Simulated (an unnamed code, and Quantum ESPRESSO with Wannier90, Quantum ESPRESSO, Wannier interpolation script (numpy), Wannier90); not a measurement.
# 1 ML V on Ir(111), fcc site, 1 substrate layers: Hall conductivities by two programs

The same cell of 1 ML V on Ir(111), fcc site, 1 substrate layers goes through two programs. Which numbers are robust?

Program: unnamed code, and Quantum ESPRESSO with Wannier90. Level of theory: PBE, plane waves, spinors with spin–orbit coupling; Wannier interpolation. Results are calculated unless marked as measured.

### 1. Set-up

The cell holds 2 atoms: 1 Ir and 1 V. Its edges and angles: a = 2.709 Å, b = 2.709 Å, c = 16.194 Å, α = 90.0°, β = 90.0°, γ = 120.0°. pseudomorphic film on a typed substrate lattice, hard-sphere layer spacings, unrelaxed, 14 A of vacuum. Vacuum lies along c.

 

### 2. The state with spin–orbit coupling, the unnamed code

Without spin–orbit coupling the anomalous Hall conductivity of a collinear magnet vanishes, so the run uses two-component states. It also sets the energy scale for the windows of the Wannier step. With the coupling on, the direction of the moments lowers the symmetry and decides which components may be finite. A path through the zone is solved too, as a test for the model.

Starting order: parallel moments, majority spin along (0.00, 0.00, 1.00).

input.yaml reads:

```yaml
crystal:
  lattice:
    - [2.709068, 0.0, 0.0]
    - [-1.354534, 2.346121, 0.0]
    - [0.0, 0.0, 16.19412]
  atoms:
    - { symbol: Ir, position: [0.0, 0.0, 0.432256], spin: 1.0, spin_axis: [0.0, 0.0, 1.0] }
    - { symbol: V, position: [0.666667, 0.333333, 0.567744], spin: 1.5, spin_axis: [0.0, 0.0, 1.0] }
kpoints:
  mp_grid: { grid: [9, 9, 1] }
  band_path:
    path:
      - [0.0, 0.0, 0.0]
      - [0.5000000566, -7.55e-08, 0.0]
      - [0.3333333711, 0.3333332201, 0.0]
      - [0.0, 0.0, 0.0]
    npoints: 15
scf:
  occupations: { method: fermi_dirac, width: 0.05 }
  n_extra_bands: 24
  max_iter: 120
hamiltonian:
  xc: pbe
  pseudopotentials: { kind: nc_fr }
magnetization:
  noncollinear: true
  spin_orbit: true
basis:
  ecutwfc: 910.0
output:
  write_bands: true
  eigenvalues: true
checkpoint:
  write: ck
```

Started as:

```bash
> dft run input.yaml --threads 2 --pin off --max-ram 6144MiB --backend cpu --events-out ev --progress --plain --runs-dir out
```

Numbers of over 12 decimals in the logs are rounded to 6 here.

The log of the run:

```text
[...]
k-point 0: bands = [... 26 lower, 1.3223, 1.7514, 1.9210, 1.9339, 2.2326, 2.3325, 2.5899, 2.7978, ... 20 higher]
  k-point 1: bands = [... 26 lower, 0.8684, 1.2073, 1.6595, 1.9182, 2.0916, 2.2047, 2.6210, 2.9186, ... 20 higher]
  k-point 2: bands = [... 26 lower, 1.1455, 1.2334, 1.6166, 1.8160, 1.9678, 2.1666, 2.5670, 2.9344, ... 20 higher]
  k-point 18: bands = [... 26 lower, 1.5144, 1.6065, 2.5020, 2.5609, 2.8665, 3.3192, 3.4762, 3.6560, ... 20 higher]
[key lines of the parts left out:]
SCF converged after 24 iterations
Magnetization: |M| = 1.1947 μB,  M = (+0.0000, +0.0000, +1.1947) μB
Free energy (F): -5145.904201 eV
Fermi energy:    2.459240 eV
```

Wall time 1.8 min (2 threads of Arm Neoverse V2, shared host); peak memory 1.1 GiB; 3.7 min of CPU time.

Read from the output:

```yaml
fermi_energy: 2.459 eV
magnetization: 1.195 μB
```

The run ends ferromagnetic; some typed moments changed sign, turned or fell under 0.15 μB.

The cutoff lies under the one recommended for these potentials, to save time; total energies need not be converged at it.

### 3. Overlaps and projections

The dense sums are done on a tight-binding model made from this coarse mesh. The frozen window covers the Fermi energy, where the model has to be best; the outer window reaches high to give the trial orbitals states to project on.

Trial orbitals: Ir 6s, Ir 6p, Ir 5d, V 4s, V 4p and V 3d (36 spinor functions). The windows are counted from the Fermi energy of the run before: outer to 38.0 eV above it, frozen to 3.0 eV.

input.yaml, the sections that differ from step 2:

```yaml
kpoints:
  mp_grid: { grid: [9, 9, 1] }
checkpoint:
  read: ck
  post_process_only: true
output:
  wannier:
    kmesh: [6, 6, 1]
    projections:
      - { species: Ir, l: s, shell: 6 }
      - { species: Ir, l: p, shell: 6 }
      - { species: Ir, l: d, shell: 5 }
      - { species: V, l: s, shell: 4 }
      - { species: V, l: p, shell: 4 }
      - { species: V, l: d, shell: 3 }
    seedname: w
    disentanglement:
      window: [-5.98, 40.46]
      frozen_window: [-5.98, 5.46]
      conv_tol: 1.0e-07
      mix: 1.0
    minimise: true
    conv_tol: 1.0e-05
    max_iter: 1500
    write_tb: true
    ahc: { kmesh: [18, 18, 1], sigma_tolerance_s_per_cm: 50.0 }
# crystal, scf, hamiltonian, magnetization, basis: as in step 2
```

The log of the run:

```text
[...]
Ir: the file doesn't list 6p, so it is added from the neutral free atom
V: the file doesn't list 4p, so it is added from the neutral free atom
[...]
Crystal: 2 atoms, lattice volume = 102.927 Å³
Basis set: ecut = 910 eV, 6487 PW (Γ)
Bands: 54, of which v1, the nominal top of the filled ones, is band 30 counted from 1 (29 counted from 0)
Symmetry: 3 space group operations + 3 with time reversal
[...]
WARN: <dir> 146 periodic images of 146 elements of H(R) lie 4.88e-4 to 1.95e-3 Å beyond their element's nearest image, near the 9.77e-4 Å window within which an element is shared among its images; whether they share it moves the interpolated H(k) by 1.6e-2 eV (Frobenius norm, root mean square over the Brillouin zone); at the model's own mesh points H(k) does not change
[key lines of the parts left out:]
Magnetization: |M| = 1.1947 μB,  M = (+0.0000, -0.0000, +1.1947) μB
Free energy (F): -5145.904201 eV
Fermi energy:    2.459240 eV
```

Run time: 7.3 min. Hardware: 2 threads; peak memory 2.4 GiB; 15 min of CPU time.

Numbers from this step:

```
gauge-invariant spread                         : 29.51 Å²
total spread                                   : 34.13 Å²
line searches of the spread                    : 83
subspace iterations                            : 367
mean miss of frozen states between mesh points : 0.008142 eV
```

### 4. Sums over the zone

The Berry curvature peaks sharply where spin–orbit coupling splits states near the Fermi energy, so the sum is repeated on finer meshes, and a temperature smooths the occupation step.

A script picks the subspace from the projections, lowers the spread by a short descent, and takes spin and orbital operators from the orthonormalised projections. Pairs of states closer than 0.02 eV are damped in the spin and orbital sums (the key broadening serves the optics alone). Meshes are rounded to multiples of the Wannier mesh, and the results are averaged over the point group, which imposes its zeros and equalities. The tops of the windows are set anew from the energies on the Wannier mesh. The cell holds 16.2 Å along the normal, vacuum included. Logs give S/cm of that cell; tables and results give the sheet's conductance, and components with a current or field along the normal have no meaning. The axis is that of the majority spin, which the programs print as a positive magnetization.

berry.in reads:

```
seed = w
model = projections
fermi_energy = 2.45924
temperature = 100
threads = 2
electrons = 14
moments = -0.000 -0.000 -0.066  0.000 0.000 0.899
meshes = 54 54 1  114 114 1  168 168 1
reduce_mesh = true
outer_window = -5.98 40.43
frozen_window = -5.98 5.46
subspace_iterations = 15
spread_steps = 150
start = atomic
broadening = 0.2
plane = -0.5 -0.5 -0.0  1 0 0  0 1 0
plane_points = 61
node_window = 0.2
node_mesh = 14
tight_binding_limit = true
bands_file = bands.tsv
path = 0 0 0  0.50000006 -7.55e-08 0  0.33333337 0.33333322 0  0 0 0
check_window = 1.5
```

Started as:

```bash
> python berry.py berry.in
```

The log of the run:

```text
Wannier interpolation of Berry-phase quantities

 bands 163, functions 36, k-points 36 (6 6 1), neighbours 8
 states in the outer window: 121 to 146; frozen: 20 to 26
 subspace: Omega_I = 30.9522 A^2 after 15 iterations; least singular value of the projections 5.98e-02; spread descent 150 steps; share on the trial orbitals 0.9622
 total spread 39.8203 A^2
   n      centre (A)                     spread (A^2)
   1   -0.0173   -0.0367    7.1384     0.8824
   2   -0.0724    0.5936    7.3485     1.2253
   3   -0.1680   -0.2881    6.0295     1.2772
   4   -0.1729    0.3382    6.1259     1.2949
   5    0.4117    0.0285    6.5596     1.2374
   6    0.4311    0.0329    6.5438     1.2469
[...]
sums are averaged over 6 operations of the point group (3 with time reversal)
 Fermi level of the model for 14 electrons at 100 K: 2.4459 eV (-13 meV from the typed one)

 bands on the path within 1.5 eV of the Fermi level: miss against the run's own, r.m.s. 5.2 meV, largest 28 meV (866 levels)
 model ready after 15 s

 anomalous Hall conductivity at the Fermi level (S/cm)
   mesh            T = 0: yz          zx          xy    |  T: yz          zx          xy       seconds   points summed
   54   54    1          0.0         0.0      -393.7  |         0.0         0.0      -279.8       3.5      2916
  114  114    1          0.0         0.0      -532.9  |         0.0         0.0      -314.0       3.0      2520
  168  168    1          0.0         0.0       -13.3  |         0.0         0.0       -23.0       6.1      5220
 mesh 54 54 1: spin Hall z:xy x:yz y:zx    -106.8      10.0     -28.4; orbital    1660.1      17.9     710.5; Nernst   0.000   0.000   0.521
 mesh 114 114 1: spin Hall z:xy x:yz y:zx    -111.9      20.6     -10.2; orbital    1698.2      18.3     513.7; Nernst   0.000   0.000  -1.326
 mesh 168 168 1: spin Hall z:xy x:yz y:zx     -69.8      21.5       3.1; orbital    1737.0      19.2     333.9; Nernst   0.000   0.000   0.534
 without the off-diagonal position elements, mesh 114 114 1, at T:         0.0         0.0      -317.0
 largest part removed by the averaging on the shifted mesh 54 54 1 (noise of model and mesh): ahc 58, shc 446, ohc 425

 at the Fermi level, T = 100 K: states below 14.000, density of states 2.146 /eV a cell
 anomalous Nernst conductivity yz zx xy (A/(m K)):     0.000     0.000     0.534
 plasma energies xx yy zz (eV):    3.019    3.019    0.000
 spin moment of the model (muB):    0.000    0.000    1.220
 orbital moment about the atoms (muB):   0.0000   0.0000  -0.0422
 spin Hall conductivity ((hbar/e) S/cm); rows current, columns field
   x       212.4        0.0        0.0
             0.0     -212.4       21.5
             0.0       -3.1        0.0
   y         0.0     -212.4      -21.5
          -212.4        0.0        0.0
             3.1        0.0        0.0
   z         0.0      -69.8        0.0
            69.8        0.0        0.0
             0.0        0.0        0.0
 orbital (atom-centred) Hall conductivity ((hbar/e) S/cm); rows current, columns field
   x       232.2        0.0        0.0
             0.0     -232.2       19.2
             0.0     -333.9        0.0
   y         0.0     -232.2      -19.2
          -232.2        0.0        0.0
           333.9        0.0        0.0
   z         0.0     1737.0        0.0
         -1737.0        0.0        0.0
             0.0        0.0        0.0
 Berry curvature dipole D_ab:   0.0000  -0.1987   0.0000   0.1987   0.0000   0.0000   0.0000   0.0000   0.0000

[...]
curvature map on 61 x 61 points: largest |Omega| x y z (A^2)       94.0      109.3     1071.3

 touching points of neighbouring bands within 0.2 eV: 0 found (0 s; the search isn't exhaustive)
    k (fractional)              lower band  E-EF (eV)  Chern number

 done after 33 s
```

Elapsed: 33 s, on 2 threads; peak memory 0.61 GiB; 49 s of CPU time.

The model follows the run's bands within 1.5 eV of the Fermi energy to 5.2 meV r.m.s. and 28 meV at worst, inside the 50 and 400 meV that were set as limits.

On the meshes from coarse to fine the Hall conductance at 100 K reads -1.170, -1.312 and -0.096 e²/h. The value is small, and the last step changes it by about 1.

On the meshes from coarse to fine the spin Hall component z:xy at 100 K reads -0.446, -0.468 and -0.292 (hbar/e) e²/h. The last step changes it by about 60 %, so the sum is not converged.

T = 100 K, mesh [168, 168, 1]. The anomalous Hall conductivity, xy by shift of the Fermi energy, zero at the neutral filling:

shift of the Fermi energy (eV), anomalous Hall conductivity, xy (e²/h) and a bar from the least value:
```
    -1.50      -1.63 #########
    -1.40      -2.01 #######
    -1.30      -0.59 #############
    -1.20       1.88 #######################
    -1.10       0.76 ##################
    -1.00      -0.39 ##############
    -0.90       0.98 ###################
    -0.80       0.67 ##################
    -0.65      -0.69 ############
    -0.55       1.10 ####################
    -0.45       3.67 ##############################
    -0.35       1.74 ######################
    -0.25       1.05 ###################
    -0.15       1.57 ######################
    -0.05       0.53 #################
     0.00      -0.10 ###############
     0.05       0.20 ################
     0.15       0.00 ###############
     0.25       0.06 ###############
     0.35       0.19 ################
     0.45      -0.37 ##############
     0.55      -0.78 ############
     0.65      -1.19 ##########
     0.80      -0.41 ##############
     0.90      -1.00 ###########
     1.00      -1.25 ##########
     1.10      -1.70 ########
     1.20      -2.87 ####
     1.30      -1.85 ########
     1.40      -2.14 #######
     1.50      -3.77
```

T = 100 K, mesh [168, 168, 1]. Table of spin Hall conductivity, z:xy by shift of the Fermi energy, zero at the neutral filling:

```
shift of the Fermi energy (eV)  spin Hall conductivity, z:xy ((hbar/e) e²/h)
                         -1.50                                         0.339
                         -1.40                                         0.008
                         -1.30                                         -0.01
                         -1.20                                        -0.304
                         -1.10                                        -0.836
                         -1.00                                        -0.403
                         -0.90                                         0.514
                         -0.80                                         0.533
                         -0.65                                         0.838
                         -0.55                                        -0.099
                         -0.45                                        -0.129
                         -0.35                                         0.333
                         -0.25                                         0.138
                         -0.15                                         0.241
                         -0.05                                          0.01
                          0.00                                        -0.292
                          0.05                                        -0.498
                          0.15                                        -0.689
                          0.25                                        -0.772
                          0.35                                        -0.621
                          0.45                                        -0.286
                          0.55                                        -0.057
                          0.65                                          0.26
                          0.80                                         0.238
                          0.90                                         0.291
                          1.00                                         0.329
                          1.10                                         0.732
                          1.20                                          1.44
                          1.30                                         0.578
                          1.40                                         0.233
                          1.50                                        -0.152
```

### 5. SCF on spinors, Quantum ESPRESSO

The second program starts from the same cell and the same pattern of moments (typed as fractions of the valence charge, somewhat larger).

Starting order: parallel moments, majority spin along (0.00, 0.00, 1.00).

scf.in reads:

```
&control
  calculation = 'scf', prefix = 'w', outdir = './tmp', pseudo_dir = './pseudo'
/
&system
  ibrav = 0, nat = 2, ntyp = 2
  ecutwfc = 71
  occupations = 'smearing', smearing = 'fd', degauss = 0.003675
  nbnd = 55
  noncolin = .true., lspinorb = .true.
  starting_magnetization(1) = 0.088, angle1(1) = 0.0000, angle2(1) = 0.0000
  starting_magnetization(2) = 0.173, angle1(2) = 0.0000, angle2(2) = 0.0000
/
&electrons
  conv_thr = 1e-09, mixing_beta = 0.7, mixing_mode = 'plain', electron_maxstep = 100
/
CELL_PARAMETERS angstrom
 2.70906800 0.00000000 0.00000000
 -1.35453400 2.34612100 0.00000000
 0.00000000 0.00000000 16.19412000
ATOMIC_SPECIES
 Ir 1.0 Ir.upf
 V 1.0 V.upf
ATOMIC_POSITIONS crystal
 Ir 0.00000000 0.00000000 0.43225600
 V 0.66666700 0.33333300 0.56774400
K_POINTS automatic
 12 12 1 0 0 0
```

Started as:

```bash
> OMP_NUM_THREADS=1 mpirun -n 2 pw.x -nk 2 -in scf.in > scf.out
```

The log of the run:

```text
[excerpt: banner, timings and solver notes left out]
Program PWSCF v.7.5 starts
     bravais-lattice index     =            0
     lattice parameter (alat)  =       5.1194  a.u.
     unit-cell volume          =     694.5832 (a.u.)^3
     number of atoms/cell      =            2
     number of atomic types    =            2
     number of electrons       =        30.00
     number of Kohn-Sham states=           55
[...]
Called by *egterg:
     Called by h_psi:
     General routines
     Parallel routines
=------------------------------------------------------------------------------=
   JOB DONE.
=------------------------------------------------------------------------------=
=------------------------------------------------------------------------------=
   JOB DONE.
=------------------------------------------------------------------------------=
[key lines of the parts left out:]
total magnetization       =     0.00    -0.00     1.16 Bohr mag/cell
!    total energy              =    -378.21905198 Ry
the Fermi energy is     2.4288 ev
convergence has been achieved in  23 iterations
```

This step gave:

| Property | Result |
| --- | --- |
| Fermi energy | 2.429 eV |
| magnetization | 0, 0, 1.16 μB |
| absolute magnetization | 1.35 μB |

The run ends ferromagnetic; some typed moments changed sign, turned or fell under 0.15 μB.

### 6. Non-self-consistent run

This interface needs every point of a uniform mesh, without symmetry, and many empty states for the outer window.

nscf.in reads:

```
&control
  calculation = 'nscf', prefix = 'w', outdir = './tmp', pseudo_dir = './pseudo', verbosity = 'low'
/
&system
  ibrav = 0, nat = 2, ntyp = 2
  ecutwfc = 71
  occupations = 'smearing', smearing = 'fd', degauss = 0.003675
  nbnd = 176
  noncolin = .true., lspinorb = .true.
  starting_magnetization(1) = 0.088, angle1(1) = 0.0000, angle2(1) = 0.0000
  starting_magnetization(2) = 0.173, angle1(2) = 0.0000, angle2(2) = 0.0000
  nosym = .true., noinv = .true.
/
&electrons
  conv_thr = 1e-09, mixing_beta = 0.7, mixing_mode = 'plain', electron_maxstep = 100, diago_full_acc = .true.
/
CELL_PARAMETERS angstrom
 2.70906800 0.00000000 0.00000000
 -1.35453400 2.34612100 0.00000000
 0.00000000 0.00000000 16.19412000
ATOMIC_SPECIES
 Ir 1.0 Ir.upf
 V 1.0 V.upf
ATOMIC_POSITIONS crystal
 Ir 0.00000000 0.00000000 0.43225600
 V 0.66666700 0.33333300 0.56774400
K_POINTS crystal
36
 0.0000000000 0.0000000000 0.0000000000 0.02777778
 0.0000000000 0.1666666667 0.0000000000 0.02777778
 0.0000000000 0.3333333333 0.0000000000 0.02777778
 ... (the rest of the uniform mesh)
```

Started as:

```bash
> OMP_NUM_THREADS=1 mpirun -n 2 pw.x -nk 2 -in nscf.in > nscf.out
```

The log of the run:

```text
[excerpt: banner, timings and solver notes left out]
[banner, memory and clock lines left out]
     bravais-lattice index     =            0
     lattice parameter (alat)  =       5.1194  a.u.
     unit-cell volume          =     694.5832 (a.u.)^3
     number of atoms/cell      =            2
     number of atomic types    =            2
     number of electrons       =        30.00
     number of Kohn-Sham states=          176
     kinetic-energy cutoff     =      71.0000  Ry
     charge density cutoff     =     284.0000  Ry
[...]
37.8429  38.0864  38.4444  38.5293  38.6628  38.7580  38.9654  39.1780
    39.2471  39.4347  40.0332  40.3456  40.4130  40.5015  40.7180  40.7804
    41.2300  41.4732  41.7122  41.7836  41.9951  42.1695  42.4667  42.6611
    42.9475  43.3064  43.5049  43.7742  43.9825  44.3049  44.3764  44.5935
    44.8382  45.2042  45.2871  45.5327  45.6427  45.9798  46.2185  46.4995
     the Fermi energy is     2.5169 ev
     (compare with:     2.4288 eV, computed in scf)
     XML data file, pseudopotentials, collected wavefunctions
```

(Continued in part 2 of 2.)

[Logs and program files are shortened in this print: banners, set-up blocks, solver, clock and traceback lines can be left out without a mark of their own.]

[Logs are printed without paths, hosts, clocks, repeated set-up lines and the standing remarks that a program may print on its own settings, such as how far it seeks lower states.]

[Hosts, paths, dates, database ids (printed as entryN), source tags and the programs' standing remarks are cut or masked in the printed files.]

[Where a cell is said to come from a database of computed structures, the database is the Materials Project.]

[Lattice constants of own cells that a recipe calls measured were typed without a cited source.]
